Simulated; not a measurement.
# (AgCl)2(AgBr)2 [001] superlattice, started as rocksalt type: from the cell to its phonons

Task: relax (AgCl)2(AgBr)2 [001] superlattice, started as rocksalt type, then find its harmonic phonons.

Calculated with an electronic-structure code; DFT PBEsol, scalar-relativistic, plane waves, PAW.

The structure was built from a prototype and need not be the compound's stable phase.

## (1) Starting point

It takes space group P4/nmm (No. 129, tetragonal). The conventional cell has a = 4.002 Å, b = 4.002 Å, c = 11.320 Å, α = 90.00°, β = 90.00°, γ = 90.00°. Ag has 1 Br at 2.83 Å and 5 Cl at 2.83 Å nearest. Nearest to Ag lie 1 Cl at 2.83 Å and 5 Br at 2.83 Å. Nearest to Br lie 6 Ag at 2.83 Å. Cl has 6 Ag at 2.83 Å nearest. Farther neighbours and most contacts between anions are not listed.

## (2) Relaxation

Harmonic phonons are second derivatives at a point where the forces vanish, and they are wanted at zero stress, so atoms and cell are relaxed first.

Contents of input.yaml:

```yaml
crystal:
  lattice:
    - [2.83, 2.83, 0.0]
    - [-2.83, 2.83, 0.0]
    - [0.0, 0.0, 11.32]
  atoms:
    - { symbol: Ag, position: [0.0, 0.0, 0.0] }
    - { symbol: Ag, position: [0.5, 0.5, 0.25] }
    - { symbol: Ag, position: [0.0, 0.0, 0.5] }
    - { symbol: Ag, position: [0.5, 0.5, 0.75] }
    - { symbol: Br, position: [0.5, 0.5, 0.5] }
    - { symbol: Br, position: [1.0, 0.0, 0.75] }
    - { symbol: Cl, position: [0.5, 0.5, 0.0] }
    - { symbol: Cl, position: [1.0, 0.0, 0.25] }
kpoints:
  mp_grid: { grid: [8, 8, 4] }
hamiltonian:
  xc: pbesol
scf:
  occupations: { method: gaussian, width: 0.02 }
output:
  forces: true
  stress: true
  eigenvalues: true
  write_density: true
  write_potential: true
  elf: true
  volumetric_format: npy
relax:
  adjacent_minimum: "off"
  f_tol: 0.005
  max_steps: 80
  cell: { stress_tol: 0.05 }
```

The run is started by

```
$ dft run input.yaml --threads 8 --pin off --max-ram 14336MiB --backend cpu --events-out ev --progress --plain --runs-dir out
```

Numbers of over 12 decimals in the logs are rounded to 6 here.

The program printed:

```text
Engine: dft, x86_64-unknown-linux-gnu
Pseudopotentials: kind: paw
Pseudopotential: Ag, paw, valence charge 19, recommended cutoff 420 eV (normal), Ag.paw
Pseudopotential: Br, paw, valence charge 7, recommended cutoff 420 eV (normal), Br.paw
Pseudopotential: Cl, paw, valence charge 7, recommended cutoff 420 eV (normal), Cl.paw
Functional definition: PBEsol
  exchange = pbesol_x
  correlation = pbesol_c
Crystal: 8 atoms, lattice volume = 181.321 Å³
Basis set: ecut = 420 eV, 3549 PW (Γ), exchange–correlation on 54×54×160 points (8 copies of the dense FFT grid, shifted against one another)
Bands: 63, of which v1, the nominal top of the filled ones, is band 52 counted from 1 (51 counted from 0)
Symmetry: 16 space group operations
Space group: P4/nmm (ITA 129), of the structure as read, at distance tolerance 5.7e-5 Å
k-points: 45 of 256
Non-local potential: Ag, projectors of the file, l = 0: 3, l = 1: 2, l = 2: 2, l = 3: 1
Non-local potential: Br, projectors of the file, l = 0: 2, l = 1: 2, l = 2: 2
Non-local potential: Cl, projectors of the file, l = 0: 2, l = 1: 2, l = 2: 2
PAW form: soft (Blöchl's): semilocal exchange-correlation on the pseudo side does not see the compensation charge
PAW frozen core: Ag, regenerated for the run's functional, and the local potential with it (the file was generated under x = pbe(κ = 0.804, μ = 0.219515), c = pbe(β = 0.066725))
PAW frozen core: Br, regenerated for the run's functional, and the local potential with it (the file was generated under x = pbe(κ = 0.804, μ = 0.219515), c = pbe(β = 0.066725))
PAW frozen core: Cl, regenerated for the run's functional, and the local potential with it (the file was generated under x = pbe(κ = 0.804, μ = 0.219515), c = pbe(β = 0.066725))
PAW one-centre angular grid: Ag, 590 points (default); XC on 64 Gauss nodes
PAW one-centre angular grid: Br, 110 points (default); XC on 64 Gauss nodes
PAW one-centre angular grid: Cl, 110 points (default); XC on 64 Gauss nodes
Initial density: superposition of atomic densities (neutral atoms: chi_scale 0, normalization atom), corrected by the library's trained network
Initial wavefunctions: pseudopotential atomic-orbital guess
Functional: x = pbesol(κ = 0.804, μ = 0.123457), c = pbesol(β = 0.046)
SCF iter   1: F=—  HF=-37686.001798 eV  |F-HF|=—  |Δ(HF+E_count)|=         —  Δρ=6.55e-3  dr2=8.44e-2  ethr=1.77e-3  ⟨swp⟩=6.6  Hψ=10711  notcnv=0  defer=7
preconditioner: auto → Resta (q_TF=auto, 2.487 Å⁻¹)  ε∞=6.9  [insulator: Δε(μ)=0.426 eV  Ē_g=9.673 eV  σ=0.020 eV  W_gap=1.00  n_scr=56 (ndim 8)  ℏωp=23.4 eV  f_vac=0.029  D(μ)=0.00/eV (n_scr^D=0)  ε∞_Penn≈6.9]
SCF iter   2: F=—  HF=-37685.980437 eV  |F-HF|=—  |Δ(HF+E_count)|=   2.14e-2  Δρ=2.26e-3  dr2=1.18e-2  ethr=8.12e-5  ⟨swp⟩=2.1  Hψ=4901  notcnv=0  defer=275
SCF iter   3: F=—  HF=-37685.977473 eV  |F-HF|=—  |Δ(HF+E_count)|=   2.96e-3  Δρ=8.12e-4  dr2=1.33e-3  ethr=1.13e-5  ⟨swp⟩=2.0  Hψ=3851  notcnv=0  defer=275
SCF iter   4: F=—  HF=-37685.977422 eV  |F-HF|=—  |Δ(HF+E_count)|=   5.08e-5  Δρ=2.53e-4  dr2=1.05e-4  ethr=1.27e-6  ⟨swp⟩=2.4  Hψ=4134  notcnv=0  defer=275
SCF iter   5: F=—  HF=-37685.977486 eV  |F-HF|=—  |Δ(HF+E_count)|=   6.37e-5  Δρ=5.90e-5  dr2=7.03e-6  ethr=1.01e-7  ⟨swp⟩=2.4  Hψ=3842  notcnv=0  defer=275
SCF iter   6: F=—  HF=-37685.977558 eV  |F-HF|=—  |Δ(HF+E_count)|=   7.19e-5  Δρ=1.45e-5  dr2=3.73e-7  ethr=6.76e-9  ⟨swp⟩=2.0  Hψ=4144  notcnv=0  defer=275
SCF iter   7: F=-37685.977559 eV  HF=-37685.977559 eV  |F-HF|=1.33e-8  |Δ(HF+E_count)|=   6.08e-7  Δρ=3.30e-6  dr2=1.78e-8  ethr=9.62e-11  ⟨swp⟩=15.5  Hψ=23173  notcnv=0
SCF 1 converged in 7 iterations: F = -37685.977559 eV  dr2 = 1.78e-8
  greatest PAW one-centre occupation: 1.001 electrons in one spin orbital (limit 2), on the Ag atom at site 3 (counted from 0), in its partial waves of l = 0
relax step   1: F+E_penalty+E_count = -37685.97755860 eV  Δ(F+E_penalty+E_count) = +0.000e0 eV  max|allowed force component| = 1.501e-1 eV/Å  Δτ_max = 0.0000 Å  P = -2.274 GPa  Ω = 181.321 Å³  (7 SCF iters, dr2 threshold 1.00e-7 eV, accepted)
Crystal: 8 atoms, lattice volume = 168.982 Å³
Basis set: ecut = 420 eV, 3341 PW (Γ), exchange–correlation on 54×54×160 points (8 copies of the dense FFT grid, shifted against one another)
Initial density: handed on by an earlier stage of this run
Initial wavefunctions: those handed on with the density
iter 1 solved again at ethr=1.82e-5 eV; its pass at ethr=3.10e-3 eV (dr2=1.89e-2 eV) is discarded
SCF iter   1: F=—  HF=-37686.076932 eV  |F-HF|=—  |Δ(HF+E_count)|=         —  Δρ=3.69e-3  dr2=1.91e-2  ethr=1.82e-5  ⟨swp⟩=3.2  Hψ=14520  notcnv=0
preconditioner: auto → Resta (q_TF=auto, 2.516 Å⁻¹)  ε∞=6.8  [insulator: Δε(μ)=0.487 eV  Ē_g=10.064 eV  σ=0.020 eV  W_gap=1.00  n_scr=48 (ndim 8)  ℏωp=24.2 eV  f_vac=0.012  D(μ)=0.00/eV (n_scr^D=0)  ε∞_Penn≈6.8]
SCF iter   2: F=—  HF=-37686.071424 eV  |F-HF|=—  |Δ(HF+E_count)|=   5.51e-3  Δρ=1.92e-3  dr2=4.27e-3  ethr=1.82e-5  ⟨swp⟩=2.9  Hψ=4734  notcnv=0
SCF iter   3: F=—  HF=-37686.070096 eV  |F-HF|=—  |Δ(HF+E_count)|=   1.33e-3  Δρ=3.53e-4  dr2=1.92e-4  ethr=4.11e-6  ⟨swp⟩=2.0  Hψ=4317  notcnv=0
SCF iter   4: F=—  HF=-37686.070100 eV  |F-HF|=—  |Δ(HF+E_count)|=   3.85e-6  Δρ=1.75e-4  dr2=3.68e-5  ethr=1.84e-7  ⟨swp⟩=2.0  Hψ=4510  notcnv=0
SCF iter   5: F=—  HF=-37686.070098 eV  |F-HF|=—  |Δ(HF+E_count)|=   2.52e-6  Δρ=3.91e-5  dr2=2.65e-6  ethr=3.54e-8  ⟨swp⟩=2.0  Hψ=4991  notcnv=0
SCF iter   6: F=-37686.070099 eV  HF=-37686.070099 eV  |F-HF|=6.16e-8  |Δ(HF+E_count)|=   1.41e-6  Δρ=9.57e-6  dr2=2.17e-7  ethr=7.69e-10  ⟨swp⟩=11.5  Hψ=21935  notcnv=0
SCF 2 converged in 6 iterations: F = -37686.070099 eV  dr2 = 2.17e-7
relax step   2: F+E_penalty+E_count = -37686.07009901 eV  Δ(F+E_penalty+E_count) = -9.254e-2 eV  max|allowed force component| = 6.538e-2 eV/Å  Δτ_max = 0.0576 Å  P = +1.224 GPa  Ω = 168.982 Å³  energy of the carried Pulay correction = +1.986e-3 eV  (6 SCF iters, dr2 threshold 8.00e-7 eV, accepted)
Crystal: 8 atoms, lattice volume = 172.747 Å³
Basis set: ecut = 420 eV, 3413 PW (Γ), exchange–correlation on 54×54×160 points (8 copies of the dense FFT grid, shifted against one another)
iter 1 solved again at ethr=3.34e-6 eV; its pass at ethr=3.10e-3 eV (dr2=3.47e-3 eV) is discarded
SCF iter   1: F=—  HF=-37686.085885 eV  |F-HF|=—  |Δ(HF+E_count)|=         —  Δρ=8.03e-4  dr2=3.45e-3  ethr=3.34e-6  ⟨swp⟩=3.0  Hψ=13673  notcnv=0
preconditioner: auto → Resta (q_TF=auto, 2.507 Å⁻¹)  ε∞=6.8  [insulator: Δε(μ)=0.465 eV  Ē_g=9.951 eV  σ=0.020 eV  W_gap=1.00  n_scr=48 (ndim 8)  ℏωp=24.0 eV  f_vac=0.018  D(μ)=0.00/eV (n_scr^D=0)  ε∞_Penn≈6.8]
SCF iter   2: F=—  HF=-37686.085224 eV  |F-HF|=—  |Δ(HF+E_count)|=   6.61e-4  Δρ=4.09e-4  dr2=8.73e-4  ethr=3.31e-6  ⟨swp⟩=1.0  Hψ=2835  notcnv=0
SCF iter   3: F=—  HF=-37686.085060 eV  |F-HF|=—  |Δ(HF+E_count)|=   1.65e-4  Δρ=1.18e-4  dr2=2.36e-5  ethr=8.39e-7  ⟨swp⟩=2.2  Hψ=4224  notcnv=0
SCF iter   4: F=—  HF=-37686.085066 eV  |F-HF|=—  |Δ(HF+E_count)|=   6.19e-6  Δρ=4.90e-5  dr2=7.50e-6  ethr=2.27e-8  ⟨swp⟩=2.0  Hψ=4974  notcnv=0
SCF iter   5: F=—  HF=-37686.085065 eV  |F-HF|=—  |Δ(HF+E_count)|=   1.08e-6  Δρ=1.66e-5  dr2=1.06e-6  ethr=7.21e-9  ⟨swp⟩=2.6  Hψ=4779  notcnv=0
SCF iter   6: F=-37686.085065 eV  HF=-37686.085065 eV  |F-HF|=6.75e-8  |Δ(HF+E_count)|=   6.03e-8  Δρ=9.04e-6  dr2=1.18e-7  ethr=7.69e-10  ⟨swp⟩=11.7  Hψ=21538  notcnv=0
SCF 3 converged in 6 iterations: F = -37686.085065 eV  dr2 = 1.18e-7
relax step   3: F+E_penalty+E_count = -37686.08506463 eV  Δ(F+E_penalty+E_count) = -1.497e-2 eV  max|allowed force component| = 3.952e-2 eV/Å  Δτ_max = 0.0115 Å  P = -0.033 GPa  Ω = 172.747 Å³  energy of the carried Pulay correction = +1.365e-3 eV  (6 SCF iters, dr2 threshold 8.00e-7 eV, accepted)
[...]
relax step   4: F+E_penalty+E_count = -37686.08656772 eV  Δ(F+E_penalty+E_count) = -1.503e-3 eV  max|allowed force component| = 1.456e-2 eV/Å  Δτ_max = 0.0113 Å  P = -0.004 GPa  Ω = 172.684 Å³  energy of the carried Pulay correction = +1.376e-3 eV  (5 SCF iters, dr2 threshold 1.34e-7 eV, accepted)
[...]
relax step   5: F+E_penalty+E_count = -37686.08691688 eV  Δ(F+E_penalty+E_count) = -3.492e-4 eV  max|allowed force component| = 5.052e-3 eV/Å  Δτ_max = 0.0053 Å  P = +0.004 GPa  Ω = 172.695 Å³  energy of the carried Pulay correction = +1.374e-3 eV  (5 SCF iters, dr2 threshold 3.13e-8 eV, accepted)
[...]
relax step   6: F+E_penalty+E_count = -37686.08693729 eV  Δ(F+E_penalty+E_count) = -2.041e-5 eV  max|allowed force component| = 2.037e-3 eV/Å  Δτ_max = 0.0017 Å  P = -0.001 GPa  Ω = 172.716 Å³  energy of the carried Pulay correction = +1.370e-3 eV  (6 SCF iters, dr2 threshold 1.59e-9 eV, accepted)
Basis set: ecut = 420 eV, 3413 PW (Γ), exchange–correlation on 54×54×150 points (8 copies of the dense FFT grid, shifted against one another)
Initial wavefunctions: pseudopotential atomic-orbital guess (no wavefunctions were taken with the density)
iter 1 solved again at ethr=1.06e-7 eV; its pass at ethr=3.10e-3 eV (dr2=1.10e-4 eV) is discarded
SCF iter   1: F=—  HF=-37686.085357 eV  |F-HF|=—  |Δ(HF+E_count)|=         —  Δρ=8.54e-5  dr2=1.93e-6  ethr=1.06e-7  ⟨swp⟩=4.0  Hψ=19798  notcnv=0
preconditioner: auto → Resta (q_TF=auto, 2.507 Å⁻¹)  ε∞=6.8  [insulator: Δε(μ)=0.501 eV  Ē_g=9.952 eV  σ=0.020 eV  W_gap=1.00  n_scr=48 (ndim 8)  ℏωp=24.0 eV  f_vac=0.017  D(μ)=0.00/eV (n_scr^D=0)  ε∞_Penn≈6.8]
SCF iter   2: F=—  HF=-37686.085365 eV  |F-HF|=—  |Δ(HF+E_count)|=   7.65e-6  Δρ=4.15e-5  dr2=5.69e-7  ethr=1.85e-9  ⟨swp⟩=2.0  Hψ=5175  notcnv=0
SCF iter   3: F=—  HF=-37686.085365 eV  |F-HF|=—  |Δ(HF+E_count)|=   5.04e-7  Δρ=1.45e-5  dr2=6.12e-8  ethr=5.47e-10  ⟨swp⟩=2.4  Hψ=5201  notcnv=0
SCF iter   4: F=—  HF=-37686.085365 eV  |F-HF|=—  |Δ(HF+E_count)|=   6.43e-8  Δρ=6.98e-7  dr2=4.60e-10  ethr=5.88e-11  ⟨swp⟩=2.1  Hψ=4280  notcnv=0
SCF iter   5: F=-37686.085365 eV  HF=-37686.085365 eV  |F-HF|=1.46e-11  |Δ(HF+E_count)|=  4.80e-10  Δρ=1.91e-7  dr2=5.00e-11  ethr=1.00e-12  ⟨swp⟩=7.4  Hψ=15124  notcnv=0
SCF 7 converged in 5 iterations: F = -37686.085365 eV  dr2 = 5.00e-11
relax step   7: F+E_penalty+E_count = -37686.08536536 eV  Δ(F+E_penalty+E_count) = +1.572e-3 eV  max|allowed force component| = 2.020e-3 eV/Å  Δτ_max = 0.0000 Å  P = +0.005 GPa  Ω = 172.716 Å³  stress off target by 5.22e-3 GPa  SCF on the basis re-selected at this cell (its energy is not comparable with the rows above)  (5 SCF iters)
basis re-selected at this cell: Δ(F+E_penalty+E_count) = +1.572e-3 eV, ΔP = +0.006 GPa vs the last step (what re-selecting the basis moved, of the pressure what is left beyond the Pulay correction that the steps carried, after the strain that the cell walked since its last selection, with what the two solves' SCF thresholds leave and, on support functions, any second-order correction that the steps lacked; it is no measure of the basis error at this ecutwfc). The dense FFT grid was sized anew with the basis: this SCF ran on 27×27×75 points, the steps before it on 27×27×80, so part of this shift can come from that change (see relax.cell in the input reference). [rest of the remark cut]
SCF converged after 5 iterations
Free energy (F): -37686.085365 eV
Harris-Foulkes:  -37686.085365 eV  (|F-HF|=1.46e-11)
Internal energy: -37686.085365 eV  (E = F + TS)
E sigma→0 (E₀):  -37686.085365 eV
Fermi energy:    9.111356 eV
--- Per-component energies (eV) ---
  E_band       = -1398.637209
  E_kinetic    = 2701.058218
  E_local      = -12889.746015  (includes V_loc(G=0)·N_el)
  E_nonlocal   = 544.621552
  E_hartree    = 5653.235210
  E_xc         = -1461.853081
  E_vxc        = -1377.619344  (∫ρ·V_xc dr)
  E_paw        = -21041.239362  (= ΣΔE_a)
  E_vpaw       = -1683.423215  (= ΣTr[D̂ρ^β])
  E_aug_tail   = 0.001385  (compensation charges beyond the density's cutoff)
  E_ewald      = -11193.795632
  E_core_change = 1.632361  (= ΣΔE_core)
  E_smearing   = -0.000000  (= −TS)
  E_closure    = 0.000000  (closes the sum)
  Σ components = -37686.085365   (vs F -37686.085365, Δ=0.00e0)
--- Forces (eV/Å), atoms counted from 1 ---
  atom   1  Ag    -0.00000000     0.00000000    -0.00043695
  atom   2  Ag    -0.00000000     0.00000000     0.00043695
  atom   3  Ag     0.00000000    -0.00000000    -0.00091362
  atom   4  Ag    -0.00000000    -0.00000000     0.00091362
  atom   5  Br     0.00000000     0.00000000     0.00125587
  atom   6  Br     0.00000000     0.00000000    -0.00125587
  atom   7  Cl     0.00000000     0.00000000     0.00201951
  atom   8  Cl     0.00000000     0.00000000    -0.00201951
  max |Σ_I F_I| component: 4.34e-19 eV/Å
--- Stress (GPa, compression-positive) ---
        0.005219      -0.000000       0.000000
        0.000000       0.005219       0.000000
        0.000000       0.000000       0.003315
  P = ⅓ Tr σ = 0.0046 GPa (0.046 kbar)
--- Band table (eV; the first three rows and the last of 45) ---
  k-point 0: bands = [... 48 lower, 6.8569, 6.8569, 7.1458, 7.1469, 9.3615, 10.4606, 12.1548, 12.2038, ... 7 higher]
  k-point 1: bands = [... 48 lower, 6.8427, 6.8427, 7.1063, 7.1146, 9.7029, 10.6036, 11.5927, 11.8557, ... 7 higher]
  k-point 2: bands = [... 48 lower, 6.8046, 6.8381, 7.0497, 7.0548, 10.4152, 10.7090, 10.9202, 11.3662, ... 7 higher]
  k-point 44: bands = [... 48 lower, 6.7930, 6.7930, 7.1794, 7.1794, 11.0506, 11.0506, 11.7097, 11.7097, ... 7 higher]
--- Relaxed structure (6 steps of the walk, 6 accepted, 1 SCFs on fresh bases) ---
  F+E_penalty+E_count = -37686.08536536 eV   max|allowed force component| = 2.020e-3 eV/Å   (the final SCF, on the basis selected at the relaxed cell)
  cell:  # Å, volume = 172.7159 Å³
    - [2.795154, 2.795154, 0.0]
    - [-2.795154, 2.795154, 0.0]
    - [0.0, 0.0, 11.053273]
  atoms:
    - { symbol: Ag, position: [0, 0, 0.00589209] }
    - { symbol: Ag, position: [0.500000, 0.500000, 0.244108] }
    - { symbol: Ag, position: [0, 0, 0.492699] }
    - { symbol: Ag, position: [0.500000, 0.500000, 0.757301] }
    - { symbol: Br, position: [0.500000, 0.500000, 0.495236] }
    - { symbol: Br, position: [1.000000, 0.0, 0.754764] }
    - { symbol: Cl, position: [0.500000, 0.500000, 0.00499038] }
    - { symbol: Cl, position: [1.000000, 0.0, 0.245010] }
```

Run time: 33 s. Hardware: 8 threads of Intel Xeon Platinum 8259CL at 2.50GHz (Skylake/Cascade Lake), shared host; peak memory 1.1 GiB.

Step by step:

| step | energy less that of the first step (eV) | largest force component (eV/Å) | pressure (GPa) | volume (Å³) |
| --- | --- | --- | --- | --- |
| 1 | 0.0000 | 0.1501 | -2.27 | 181.32 |
| 2 | -0.0925 | 0.0654 | 1.22 | 168.98 |
| 3 | -0.1075 | 0.0395 | -0.03 | 172.75 |
| 4 | -0.1090 | 0.0146 | 0.00 | 172.68 |
| 5 | -0.1094 | 0.0051 | 0.00 | 172.70 |
| 6 | -0.1094 | 0.0020 | 0.00 | 172.72 |
| 7* | -0.1078 | 0.0020 | 0.00 | 172.72 |

Relaxation steps marked * repeat the geometry before them on a plane-wave basis chosen anew for their cell, so energy and pressure can jump there.

Forces are held to the 16 operations that the run works with; a distortion that breaks them can't arise in this run.

| conventional cell, symmetrised | before | after | change |
| --- | --- | --- | --- |
| a (Å) | 4.002 | 3.953 | -1.2 % |
| b (Å) | 4.002 | 3.953 | -1.2 % |
| c (Å) | 11.320 | 11.053 | -2.4 % |
| volume (Å³/atom) | 22.67 | 21.59 | -4.7 % |

The atoms that moved most (Å, as changes of fractional coordinates times the final cell):

| atom | dx | dy | dz | length |
| --- | --- | --- | --- | --- |
| Ag3 | 0.000 | 0.000 | -0.081 | 0.081 |
| Ag4 | 0.000 | 0.000 | 0.081 | 0.081 |
| Ag1 | 0.000 | 0.000 | 0.065 | 0.065 |
| Ag2 | 0.000 | 0.000 | -0.065 | 0.065 |
| Cl7 | 0.000 | 0.000 | 0.055 | 0.055 |
| Cl8 | 0.000 | 0.000 | -0.055 | 0.055 |
| Br5 | 0.000 | 0.000 | -0.053 | 0.053 |
| Br6 | 0.000 | 0.000 | 0.053 | 0.053 |

The relaxed structure:

```cif
data_structure
_symmetry_space_group_name_H-M 'P 1'
_symmetry_Int_Tables_number 1
_cell_length_a 3.9529
_cell_length_b 3.9529
_cell_length_c 11.0533
_cell_angle_alpha 90.000
_cell_angle_beta 90.000
_cell_angle_gamma 90.000
_cell_volume 172.72
loop_
_atom_site_label
_atom_site_type_symbol
_atom_site_fract_x
_atom_site_fract_y
_atom_site_fract_z
_atom_site_occupancy
Ag1 Ag 0.00000 0.00000 0.00589 1
Ag2 Ag 0.50000 0.50000 0.24411 1
Ag3 Ag 0.00000 0.00000 0.49270 1
Ag4 Ag 0.50000 0.50000 0.75730 1
Br5 Br 0.50000 0.50000 0.49524 1
Br6 Br 0.00000 0.00000 0.75476 1
Cl7 Cl 0.50000 0.50000 0.00499 1
Cl8 Cl 0.00000 0.00000 0.24501 1
```

Numbers from this step:

```yaml
pressure: 0.004584 GPa
gap_on_the_k_mesh: 0.5014 eV
volume_per_atom: 21.59 Å³
direct_gap_on_mesh: 2.215 eV
```

Electrostatic potential energy in the ac plane at fractional y = 0.000, with atoms of Ag and Br and Cl within 0.2 Å of it. With pseudopotentials it is smooth inside the atoms' cores, unlike the true potential.

Ten even steps from '0' (-48 eV) to '9' (14 eV), each cell a mean:
```
33579999998643
66899999999876
99999999999999
78899999999987
01589999999731
00169999998500
00379999999610
56899999999975
99999999999999
88999999999998
45689999999865
23478999998642
23479999998643
55789999999865
88999999999998
89999999999999
45799999999864
01479999999720
01489999999731
56899999999975
99999999999999
77899999999987
34689999999754
22468999998632
```
Columns run along a (4.0 Å; values clipped at the 3rd and 97th percentile), rows up along c (11.1 Å). Atoms in or near the plane, at fractional coordinates: Ag at (0.00, 0.01), Ag at (0.00, 0.49), Br at (0.00, 0.75), Cl at (0.00, 0.25).

ELF in the ac plane at fractional y = 0.000, with atoms of Ag and Br and Cl within 0.2 Å of it. It is the smooth field of the valence electrons, not physical close to the nuclei.

Values, 24 rows by 14 columns, each cell a mean:
```
0.67 0.61 0.47 0.30 0.16 0.07 0.04 0.03 0.05 0.10 0.19 0.35 0.52 0.63
0.36 0.33 0.24 0.16 0.10 0.05 0.03 0.02 0.03 0.06 0.11 0.18 0.27 0.34
0.21 0.20 0.17 0.13 0.08 0.04 0.02 0.02 0.02 0.05 0.10 0.14 0.18 0.20
0.78 0.75 0.68 0.53 0.32 0.11 0.04 0.03 0.05 0.17 0.38 0.58 0.71 0.76
0.50 0.64 0.83 0.80 0.60 0.26 0.08 0.05 0.11 0.37 0.67 0.82 0.79 0.59
0.02 0.13 0.67 0.85 0.70 0.34 0.11 0.06 0.14 0.47 0.77 0.84 0.48 0.07
0.24 0.43 0.79 0.83 0.66 0.30 0.10 0.05 0.12 0.43 0.73 0.84 0.70 0.35
0.83 0.83 0.79 0.67 0.44 0.16 0.05 0.03 0.07 0.24 0.51 0.72 0.82 0.83
0.42 0.40 0.33 0.24 0.13 0.05 0.02 0.02 0.03 0.07 0.16 0.27 0.36 0.41
0.19 0.17 0.14 0.11 0.07 0.04 0.03 0.02 0.03 0.05 0.08 0.12 0.15 0.18
0.51 0.46 0.34 0.21 0.13 0.07 0.05 0.04 0.05 0.09 0.14 0.25 0.39 0.48
0.77 0.68 0.52 0.33 0.17 0.09 0.06 0.05 0.06 0.11 0.20 0.39 0.58 0.71
0.75 0.67 0.51 0.32 0.17 0.09 0.06 0.05 0.06 0.11 0.20 0.38 0.57 0.69
0.48 0.43 0.32 0.20 0.12 0.07 0.04 0.04 0.05 0.08 0.14 0.23 0.36 0.45
0.16 0.15 0.12 0.10 0.06 0.04 0.02 0.02 0.03 0.04 0.07 0.10 0.13 0.15
0.56 0.53 0.44 0.30 0.15 0.05 0.02 0.02 0.03 0.08 0.19 0.35 0.48 0.54
0.83 0.84 0.82 0.72 0.46 0.15 0.05 0.03 0.06 0.24 0.55 0.76 0.84 0.84
0.43 0.66 0.84 0.83 0.64 0.25 0.07 0.04 0.09 0.37 0.72 0.85 0.81 0.59
0.53 0.71 0.84 0.82 0.62 0.24 0.07 0.04 0.09 0.36 0.70 0.84 0.82 0.65
0.83 0.83 0.78 0.65 0.40 0.13 0.04 0.03 0.05 0.20 0.48 0.70 0.81 0.83
0.40 0.37 0.31 0.22 0.12 0.04 0.02 0.02 0.02 0.06 0.14 0.25 0.34 0.38
0.25 0.23 0.17 0.12 0.08 0.04 0.02 0.02 0.03 0.05 0.09 0.13 0.19 0.24
0.60 0.54 0.41 0.26 0.14 0.07 0.04 0.03 0.04 0.09 0.17 0.30 0.46 0.56
0.82 0.71 0.54 0.36 0.18 0.08 0.05 0.04 0.05 0.11 0.22 0.41 0.60 0.74
```
Columns run along a (4.0 Å), rows up along c (11.1 Å). Atoms in or near the plane, at fractional coordinates: Ag at (0.00, 0.01), Ag at (0.00, 0.49), Br at (0.00, 0.75), Cl at (0.00, 0.25).

[end of part 1 of 3]

[Logs are printed without paths, hosts, clocks, repeated set-up lines and the standing remarks that a program may print on its own settings, such as how far it seeks lower states.]

[Hosts, paths, dates, database ids (printed as entryN), source tags and the programs' standing remarks are cut or masked in the printed files.]
